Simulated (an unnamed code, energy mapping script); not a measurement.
# TlCrCl3 in the perovskite structure: energy mapping under PBEsol+U (3.32 eV)

Wanted: the magnetic order of TlCrCl3 in the perovskite structure, its couplings and an estimate of its ordering temperature, by PBEsol+U (3.32 eV).

Calculated with the unnamed code; PBEsol with U = 3.32 eV on Cr d, ortho-atomic projectors; plane waves, U on orthogonalised atomic orbitals unless named otherwise, collinear spin, no spin–orbit coupling.

### 1. Set-up

The structure is cubic, space group Pm-3m (No. 221). The conventional cell has a = 4.910 Å, b = 4.910 Å, c = 4.910 Å, α = 90.00°, β = 90.00°, γ = 90.00°. Tl has 12 Cl at 3.47 Å nearest. Cr has 6 Cl at 2.45 Å nearest. Cl has 2 Cr at 2.45 Å nearest. Cl has 2 Cr at 2.45 Å nearest. perovskite prototype, lattice guessed from radii. Farther neighbours and most contacts between anions are not listed.

This cell was built for the study (perovskite prototype, lattice guessed from radii), not taken from an experiment; the compound need not form in this structure.

The cell was relaxed beforehand in the unnamed code under PBEsol with U = 3.15 eV on Cr d, ortho-atomic projectors, from parallel moments.

A Hubbard U penalises fractional filling of the shell. It raises the cost of virtual hops to the neighbours, so couplings that rest on such hops usually weaken.

### 2. Seed run in the crystal's own cell

A corrected shell can settle in several orbital fillings. One parallel run, with an occupation width a fifth wider than the orders use, therefore is to supply the occupation matrices. All orders start from them.

The input, input.yaml:

```yaml
crystal:
  lattice:
    - [4.90973628, 4.90973628, 0.0]
    - [-4.90973628, 4.90973628, 0.0]
    - [0.0, 0.0, 4.90973628]
  atoms:
    - { symbol: Tl, position: [0.0, 0.5, 0.5] }
    - { symbol: Tl, position: [0.5, 0.0, 0.5] }
    - { symbol: Cr, position: [0.0, 0.0, 0.0], spin: 3.0 }
    - { symbol: Cr, position: [0.5, 0.5, 0.0], spin: 3.0 }
    - { symbol: Cl, position: [0.0, 0.0, 0.5] }
    - { symbol: Cl, position: [0.5, 0.5, 0.5] }
    - { symbol: Cl, position: [0.25, 0.25, 0.0] }
    - { symbol: Cl, position: [0.75, 0.75, 0.0] }
    - { symbol: Cl, position: [0.25, 0.75, 0.0] }
    - { symbol: Cl, position: [0.75, 0.25, 0.0] }
magnetization:
  spin_polarized: true
kpoints:
  mp_grid: { grid: [5, 5, 8] }
hamiltonian:
  xc: pbesol
  hubbard:
    sites: [{ species: Cr, l: d, u_eff: 3.32 }]
    projectors: ortho-atomic
scf:
  occupations: { method: fermi_dirac, width: 0.06 }
output:
  eigenvalues: true
```

Command:

```console
> dft run input.yaml --threads 4 --pin off --max-ram 8192MiB --backend cpu --events-out ev --progress --plain --runs-dir out
```

Numbers of over 12 decimals in the logs are rounded to 6 here.

The program printed:

```text
Engine: dft, aarch64-unknown-linux-gnu
Pseudopotentials: kind: paw
Pseudopotential: Tl, paw, valence charge 13, recommended cutoff 420 eV (normal), Tl.paw
Pseudopotential: Cr, paw, valence charge 14, recommended cutoff 420 eV (normal), Cr.paw
Pseudopotential: Cl, paw, valence charge 7, recommended cutoff 420 eV (normal), Cl.paw
Functional definition: PBEsol
  exchange = pbesol_x
  correlation = pbesol_c
Crystal: 10 atoms, lattice volume = 236.703 Å³
Basis set: ecut = 420 eV, 4621 PW (Γ)
Bands: 62, of which v1, the nominal top of the filled ones, is band 48 counted from 1 (47 counted from 0)
Symmetry: 32 space group operations
Space group: Pm-3m (ITA 221), of the structure as read, at distance tolerance 6.2e-5 Å
Magnetic group: BNS 221.92 (UNI 1594), of the structure as read, at distance tolerance 6.2e-5 Å
k-points: 30 of 200
Non-local potential: Tl, projectors of the file, l = 0: 2, l = 1: 2, l = 2: 2, l = 3: 1
Non-local potential: Cr, projectors of the file, l = 0: 3, l = 1: 2, l = 2: 3, l = 3: 1
Non-local potential: Cl, projectors of the file, l = 0: 2, l = 1: 2, l = 2: 2
PAW form: soft (Blöchl's): semilocal exchange-correlation on the pseudo side does not see the compensation charge
PAW frozen core: Tl, regenerated for the run's functional, and the local potential with it (the file was generated under x = pbe(κ = 0.804, μ = 0.219515), c = pbe(β = 0.066725))
PAW frozen core: Cr, regenerated for the run's functional, and the local potential with it (the file was generated under x = pbe(κ = 0.804, μ = 0.219515), c = pbe(β = 0.066725))
PAW frozen core: Cl, regenerated for the run's functional, and the local potential with it (the file was generated under x = pbe(κ = 0.804, μ = 0.219515), c = pbe(β = 0.066725))
PAW one-centre angular grid: Tl, 590 points (default); XC on 64 Gauss nodes
PAW one-centre angular grid: Cr, 590 points (default); XC on 64 Gauss nodes
PAW one-centre angular grid: Cl, 110 points (default); XC on 64 Gauss nodes
Initial density: superposition of atomic densities (chi_scale 0.1, normalization cell, long waves kept (reshape's long-wave potential 0.03 eV rms))
Starting moments: Σ|m| = 6 μB on 2 of 10 sites
Initial wavefunctions: pseudopotential atomic-orbital guess
Functional: x = pbesol(κ = 0.804, μ = 0.123457), c = pbesol(β = 0.046)
SCF iter   1: F=—  HF=-35661.877920 eV  |F-HF|=—  |Δ(HF+E_count)|=         —  Δρ=4.81e-2 (↑4.81e-2 ↓2.30e-2)  dr2=9.18e0  dr2_m=1.55e0  M=8.000 μB ∫|m|=8.568 μB  β_m=1.00  ethr=3.10e-3  ⟨swp⟩=6.9  Hψ=13893  notcnv=0  defer=11
preconditioner: auto → Kerker (q_TF=auto, 2.347 Å⁻¹)  [metal: Δε(μ)=0.042 eV  Ē_g=10.671 eV  σ=0.060 eV  W_gap=0.17  n_scr=46 (ndim 8)  ℏωp=21.6 eV  f_vac=0.000  D(μ)=1.82/eV (n_scr^D=4)]
[...]
spin=Collinear: Kerker preconditioning applied to the charge; magnetization (m = ρ↑ − ρ↓) channel mixes plain (no charge-response kernel on spin).
[...]
an SCF along what the orbitals of the run's state read of its open shells (or to have them read: on a GPU, or by another smearing), with 16 of the crystal's symmetry operations given up (45 k-points in place of 30), reached no lower state that the run goes on to. This is no proof of a minimum
[...]
spin=Collinear: Kerker preconditioning applied to the charge; magnetization (m = ρ↑ − ρ↓) channel mixes plain (no charge-response kernel on spin).
[...]
an SCF along what the orbitals of the run's state read of its open shells (or to have them read: on a GPU, or by another smearing), with 16 of the crystal's symmetry operations given up, reached no lower state that the run goes on to. This is no proof of a minimum
SCF converged after 14 iterations
Magnetization: 8.0000 μB (52.0000 up, 44.0000 down)
Absolute magnetization: 8.6100 μB (∫|ρ↑−ρ↓|, with the PAW one-centre terms)
Spin contamination: 0.1548 ħ² per cell (⟨S²⟩ above its minimum at these occupations)
Per-site moments (μB) at R_I (Å): [(0.00478598, 1.432079), (0.00478598, 1.432079), (3.544872, 1.01263310775), (3.544872, 1.012633), (-0.032800, 1.01263310775), (-0.032800, 1.01263310775), (-0.030409, 1.01263310775), (-0.030409, 1.012633), (-0.030409, 1.012633), (-0.030409, 1.012633)]
Free energy (F): -35661.061074 eV
Harris-Foulkes:  -35661.061074 eV  (|F-HF|=6.02e-9)
Internal energy: -35661.041885 eV  (E = F + TS)
E sigma→0 (E₀):  -35661.051479 eV
Entropy (-TS):   -0.019189 eV (-1.919 meV/atom)
Fermi energy:    6.500198 eV
--- Per-component energies (eV) ---
  E_band       = -737.472564
  E_kinetic    = 2310.618878
  E_local      = -7659.301913  (includes V_loc(G=0)·N_el)
  E_nonlocal   = 988.851911
  E_hartree    = 3004.023070
  E_xc         = -1365.650089
  E_vxc        = -1360.372463  (∫ρ·V_xc dr)
  E_hubbard    = 2.581910  (on-site DFT+U / exact-exchange correction)
  E_vhub       = -10.351548  (the Hubbard potential's part of the band-sum identity)
  E_paw        = -26225.789211  (= ΣΔE_a)
  E_vpaw       = -1014.956090  (= ΣTr[D̂ρ^β])
  E_aug_tail   = 0.001325  (compensation charges beyond the density's cutoff)
  E_ewald      = -6717.244887
  E_core_change = 0.867122  (= ΣΔE_core)
  E_smearing   = -0.019189  (= −TS)
  E_closure    = -0.000000  (closes the sum)
  Σ components = -35661.061074   (vs F -35661.061074, Δ=0.00e0)
--- Band table (eV; the first three rows and the last of 60) ---
  k-point 0 ↑: bands = [... 44 lower, 3.7726, 3.7726, 4.3885, 4.8755, 4.8755, 5.2445, 5.2966, 5.3966, ... 10 higher]
  k-point 1 ↑: bands = [... 44 lower, 4.0462, 4.0462, 4.3868, 4.8473, 4.8473, 5.1445, 5.2960, 5.6775, ... 10 higher]
  k-point 2 ↑: bands = [... 44 lower, 4.3828, 4.4360, 4.4360, 4.7897, 4.7897, 4.9712, 5.2945, 6.0893, ... 10 higher]
  k-point 29 ↓: bands = [... 44 lower, 9.5224, 9.6015, 9.7939, 9.9605, 9.9622, 9.9663, 10.1232, 10.2656, ... 10 higher]
Occupation matrices written to <dir>
```

It took 5.4 min on 4 threads of Arm Neoverse V2, shared host; peak memory 3.5 GiB.

The column dr2 measures how far the density is from self-consistency, as an energy; F and HF (Harris–Foulkes) agree once it is small.

Read from the output:

* final state: ferromagnetic
* electrons in the corrected shells: 4.673, 4.673 e
* largest moment: 3.545 μB

### 3. Run 1 (parallel; cell A, 10 atoms)

Each cell gets its own parallel run on the same mesh, so that most of the mesh error cancels in the differences.

This run holds the same structure in another cell (a 6.943 → 4.910 Å, c 4.910 → 6.943 Å).

The input, input.yaml:

```yaml
crystal:
  lattice:
    - [0.0, 0.0, 4.90973628]
    - [4.90973628, 4.90973628, 0.0]
    - [-4.90973628, 4.90973628, 0.0]
  atoms:
    - { symbol: Tl, position: [0.5, 0.0, 0.5] }
    - { symbol: Tl, position: [0.5, 0.5, 0.0] }
    - { symbol: Cr, position: [0.0, 0.0, 0.0], spin: 3.0 }
    - { symbol: Cr, position: [0.0, 0.5, 0.5], spin: 3.0 }
    - { symbol: Cl, position: [0.5, 0.0, 0.0] }
    - { symbol: Cl, position: [0.5, 0.5, 0.5] }
    - { symbol: Cl, position: [0.0, 0.25, 0.25] }
    - { symbol: Cl, position: [0.0, 0.75, 0.75] }
    - { symbol: Cl, position: [0.0, 0.25, 0.75] }
    - { symbol: Cl, position: [0.0, 0.75, 0.25] }
magnetization:
  spin_polarized: true
kpoints:
  mp_grid: { grid: [8, 5, 5] }
hamiltonian:
  xc: pbesol
  hubbard:
    sites:
      - { species: Cr, l: d, u_eff: 3.32 }
      - { site: 2, l: d, u_eff: 3.32, starting_ns: [{ spin: up, occupation_matrix: cr3_major }, { spin: down, occupation_matrix: cr3_minor }] }
      - { site: 3, l: d, u_eff: 3.32, starting_ns: [{ spin: up, occupation_matrix: cr4_major }, { spin: down, occupation_matrix: cr4_minor }] }
    projectors: ortho-atomic
    occupation_matrices:
      cr3_major:
        matrix:
          - [0.654, 0.0, 0.0, 0.0, 0.0]
          - [0.0, 0.993, 0.0, 0.0, 0.0]
          - [0.0, 0.0, 0.993, 0.0, 0.0]
          - [0.0, 0.0, 0.0, 0.693, 0.0]
          - [0.0, 0.0, 0.0, 0.0, 0.993]
      cr3_minor:
        matrix:
          - [0.114, 0.0, 0.0, 0.0, 0.0]
          - [0.0, 0.04, 0.0, 0.0, 0.0]
          - [0.0, 0.0, 0.04, 0.0, 0.0]
          - [0.0, 0.0, 0.0, 0.113, 0.0]
          - [0.0, 0.0, 0.0, 0.0, 0.04]
      cr4_major:
        matrix:
          - [0.654, 0.0, 0.0, 0.0, 0.0]
          - [0.0, 0.993, 0.0, 0.0, 0.0]
          - [0.0, 0.0, 0.993, 0.0, 0.0]
          - [0.0, 0.0, 0.0, 0.693, 0.0]
          - [0.0, 0.0, 0.0, 0.0, 0.993]
      cr4_minor:
        matrix:
          - [0.114, 0.0, 0.0, 0.0, 0.0]
          - [0.0, 0.04, 0.0, 0.0, 0.0]
          - [0.0, 0.0, 0.04, 0.0, 0.0]
          - [0.0, 0.0, 0.0, 0.113, 0.0]
          - [0.0, 0.0, 0.0, 0.0, 0.04]
scf:
  occupations: { method: fermi_dirac, width: 0.05 }
output:
  eigenvalues: true
  write_density: true
  write_potential: true
  elf: true
  volumetric_format: npy
```

The program printed:

```text
[...]
Crystal: 10 atoms, lattice volume = 236.703 Å³
Basis set: ecut = 420 eV, 4621 PW (Γ)
Bands: 62, of which v1, the nominal top of the filled ones, is band 48 counted from 1 (47 counted from 0)
Symmetry: 32 space group operations
[...]
k-points: 30 of 200
[...]
Starting moments: Σ|m| = 6 μB on 2 of 10 sites
[...]
SCF iter   1: F=—  HF=-35662.389305 eV  |F-HF|=—  |Δ(HF+E_count)|=         —  Δρ=4.57e-2 (↑4.57e-2 ↓2.33e-2)  dr2=7.97e0  dr2_m=1.52e0  M=8.000 μB ∫|m|=8.530 μB  β_m=1.00  ethr=3.10e-3  ⟨swp⟩=7.0  Hψ=13853  notcnv=0  defer=14
[...]
SCF iter  14: F=-35661.058086 eV  HF=-35661.058086 eV  |F-HF|=4.06e-9  |Δ(HF+E_count)|=   2.61e-8  Δρ=2.21e-6 (↑2.21e-6 ↓9.12e-7)  dr2=1.80e-8  dr2_m=1.59e-9  M=8.000 μB ∫|m|=8.615 μB  ethr=6.68e-11  ⟨swp⟩=1.0  Hψ=10119  notcnv=0
SCF 1 converged in 14 iterations: F = -35661.058086 eV  dr2 = 1.80e-8
[...]
SCF converged after 14 iterations
an eigenvalue changed by more than its tolerance at an iteration that met the thresholds in force, so the SCF went on 1 time: the last check found none over its tolerance
Magnetization: 8.0000 μB (52.0000 up, 44.0000 down)
Absolute magnetization: 8.6101 μB (∫|ρ↑−ρ↓|, with the PAW one-centre terms)
[...]
Per-site moments (μB) at R_I (Å): [(0.00478726, 1.432079), (0.00478726, 1.432079), (3.544885, 1.01263310775), (3.544885, 1.012633), (-0.032913, 1.01263310775), (-0.032913, 1.01263310775), (-0.030354, 1.01263310775), (-0.030354, 1.012633), (-0.030354, 1.012633), (-0.030354, 1.012633)]
Free energy (F): -35661.058086 eV
[...]
Internal energy: -35661.044217 eV  (E = F + TS)
E sigma→0 (E₀):  -35661.051151 eV
Entropy (-TS):   -0.013869 eV (-1.387 meV/atom)
Fermi energy:    6.500728 eV
[...]
--- Specified on-site occupations, and those of the state reported ---
  electrons in the specified blocks: 9.3460 specified, 9.3468 found
  site 2 (l=d) ↑: largest change of an orbital's occupation 0.0017; electrons 4.3260 specified, 4.3254 found; spectral distance 0.0022
[...]
site 2 (l=d) ↓: largest change of an orbital's occupation 0.0003; electrons 0.3470 specified, 0.3480 found; spectral distance 0.0005
[...]
--- Band table (eV; the first three rows and the last of 60) ---
  k-point 0 ↑: bands = [... 44 lower, 3.7727, 3.7727, 4.3889, 4.8752, 4.8752, 5.2458, 5.2920, 5.4014, ... 10 higher]
  k-point 1 ↑: bands = [... 44 lower, 3.9967, 4.0860, 4.2610, 4.7998, 4.8086, 5.1716, 5.4932, 5.6121, ... 10 higher]
  k-point 2 ↑: bands = [... 44 lower, 4.3113, 4.3133, 4.5352, 4.5967, 4.6147, 4.9336, 5.6305, 5.7135, ... 10 higher]
  k-point 29 ↓: bands = [... 44 lower, 9.5223, 9.6014, 9.7941, 9.9604, 9.9621, 9.9666, 10.1249, 10.2672, ... 10 higher]
Occupation matrices written to <dir>
```

The job ended after 20 s (4 threads; peak memory 1.3 GiB; 76 s of CPU time).

Spin moment in the sphere by atom:

```csv
atom,spin moment in the sphere (μB)
Tl1,0.00
Tl2,0.00
Cr3,3.54
Cr4,3.54
Cl5,-0.03
Cl6,-0.03
Cl7,-0.03
Cl8,-0.03
Cl9,-0.03
Cl10,-0.03
```

The run ends ferromagnetic.

Spin density in the ac plane at fractional y = 0.000, with atoms of Tl and Cr and Cl within 0.2 Å of it.

Values in e/Å³, 19 rows by 14 columns, each cell a mean:
```
 3.5  1.6  0.4  0.1  0.0  0.0  0.0  0.0  0.0  0.0  0.0  0.1  0.7  2.5
 1.0  0.6  0.2  0.1  0.0  0.0  0.0  0.0  0.0  0.0  0.0  0.1  0.3  0.8
 0.2  0.1  0.1  0.0  0.0  0.0  0.0  0.0  0.0  0.0  0.0  0.0  0.1  0.2
 0.0  0.0  0.0  0.0  0.0  0.0  0.0  0.0  0.0  0.0  0.0  0.0  0.0  0.0
 0.0  0.0  0.0  0.0  0.0  0.0  0.0  0.0  0.0  0.0  0.0  0.0  0.0  0.0
 0.0  0.0  0.0  0.0  0.0  0.0  0.0  0.0  0.0  0.0  0.0  0.0  0.0  0.0
 0.0  0.0  0.0  0.0  0.0  0.0  0.0  0.0  0.0  0.0  0.0  0.0  0.0  0.0
 0.0  0.0  0.0  0.0  0.0  0.0  0.0  0.0  0.0  0.0  0.0  0.0  0.0  0.0
 0.0  0.0  0.0  0.0  0.0  0.0  0.0  0.0  0.0  0.0  0.0  0.0  0.0  0.0
 0.0  0.0  0.0  0.0  0.0  0.0  0.0  0.0  0.0  0.0  0.0  0.0  0.0  0.0
 0.0  0.0  0.0  0.0  0.0  0.0  0.0  0.0  0.0  0.0  0.0  0.0  0.0  0.0
 0.0  0.0  0.0  0.0  0.0  0.0  0.0  0.0  0.0  0.0  0.0  0.0  0.0  0.0
 0.0  0.0  0.0  0.0  0.0  0.0  0.0  0.0  0.0  0.0  0.0  0.0  0.0  0.0
 0.0  0.0  0.0  0.0  0.0  0.0  0.0  0.0  0.0  0.0  0.0  0.0  0.0  0.0
 0.0  0.0  0.0  0.0  0.0  0.0  0.0  0.0  0.0  0.0  0.0  0.0  0.0  0.0
 0.1  0.1  0.0  0.0  0.0  0.0  0.0  0.0  0.0  0.0  0.0  0.0  0.1  0.1
 0.5  0.3  0.1  0.0  0.0  0.0  0.0  0.0  0.0  0.0  0.0  0.1  0.2  0.4
 2.1  1.1  0.3  0.1  0.0  0.0  0.0  0.0  0.0  0.0  0.0  0.1  0.6  1.6
 5.0  2.1  0.4  0.1  0.0 -0.1  0.0  0.0 -0.1  0.0  0.0  0.1  0.8  3.4
```
Columns run along a (4.9 Å), rows up along c (6.9 Å). Atoms in or near the plane, at fractional coordinates: Tl at (0.50, 0.50), Cr at (0.00, 0.00), Cl at (0.50, 0.00).

ELF in the ac plane at fractional y = 0.000, with atoms of Tl and Cr and Cl within 0.2 Å of it. It is the smooth field of the valence electrons, not physical close to the nuclei.

Ten even steps from '_' (0.01) to '@' (0.93), each cell a mean:
```
@@##--::##%%##**%%%%++..++%%
**==..::**%%@@@@@@%%==..--++
........--##%%%%%%++::__....
__________::====--..________
____________________________
__________..::::::..________
________::--======--..______
______::--==--::====--..____
____..--==--____..==--::____
____..--==::____..====::____
______::====::..::==--..____
______..--==========::______
________..::------::________
____________....____________
__________....::..__________
....____::++####**--..____..
--::....++%%@@@@@@##--..::--
%%**::::##@@%%%%%%%%==..==##
@@%%--::%%%%++--##%%++..++@@
```
Columns run along a (4.9 Å), rows up along c (6.9 Å). Atoms in or near the plane, at fractional coordinates: Tl at (0.50, 0.50), Cr at (0.00, 0.00), Cl at (0.50, 0.00).

[end of part 1 of 2]

[Logs and program files are shortened in this print: banners, set-up blocks, solver, clock and traceback lines can be left out without a mark of their own.]

[Logs are printed without paths, hosts, clocks, repeated set-up lines and the standing remarks that a program may print on its own settings, such as how far it seeks lower states.]

[Hosts, paths, dates, database ids (printed as entryN), source tags and the programs' standing remarks are cut or masked in the printed files.]

[Where a cell is said to come from a database of computed structures, the database is the Materials Project.]
